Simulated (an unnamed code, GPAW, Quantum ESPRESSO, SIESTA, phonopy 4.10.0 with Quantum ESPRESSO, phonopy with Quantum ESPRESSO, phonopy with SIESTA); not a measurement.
NaAl, space group Pm-3m: vibrational modes at Γ.

Method: DFT LDA, scalar-relativistic, plane waves, JTH PAW pseudopotentials (phonopy 4.10.0 with Quantum ESPRESSO 7.5). Settings: X LDA, P JTH PAW, cutoff 50 Ry, smearing width 0.00735 Ry, 5×5×5 k-mesh, own relaxed cell on, 2×2×2 supercell, displacement 0.02 Å, n displaced cells 2.

No LO-TO term; unit eigenvectors of the mass-weighted matrix. The modes at Γ (shares of kinetic energy by element, %):

```
mode  frequency (cm⁻¹)  symmetry  Al %  Na %
   1               0.0       T1u    54    46
   2               0.0       T1u    54    46
   3               0.0       T1u    54    46
   4             228.9       T1u    46    54
   5             228.9       T1u    46    54
   6             228.9       T1u    46    54
```

Displacements in mode 6 (228.9 cm⁻¹), the largest set to 1:
```
Al1  0.00  0.00 -0.85
Na2  0.00  0.00  1.00
```

Read off the main features.

2 atoms give 6 modes, of which three are translations at zero and 3 are optical. In the optical mode the centre of mass rests, so Na takes the share M(Al)/(M(Na) + M(Al)) = 54 % of the kinetic energy. The highest mode in this list at Γ, 228.9 cm⁻¹, has its largest share on Na (54 % of the kinetic energy).

Run time: 2.9 min on 4 threads of Intel Xeon Platinum 8488C (Sapphire Rapids), shared host (Quantum ESPRESSO, forces on displaced supercells, LDA, NaAl, 2 atoms in the unit cell, k-mesh 5×5×5, supercell 2×2×2).

[Host names and launcher messages were left out of these logs when they were recorded.]

[Logs are printed without paths, hosts, clocks, repeated set-up lines and the standing remarks that a program may print on its own settings, such as how far it seeks lower states.]

[Hosts, paths, dates, database ids (printed as entryN), source tags and the programs' standing remarks are cut or masked in the printed files.]
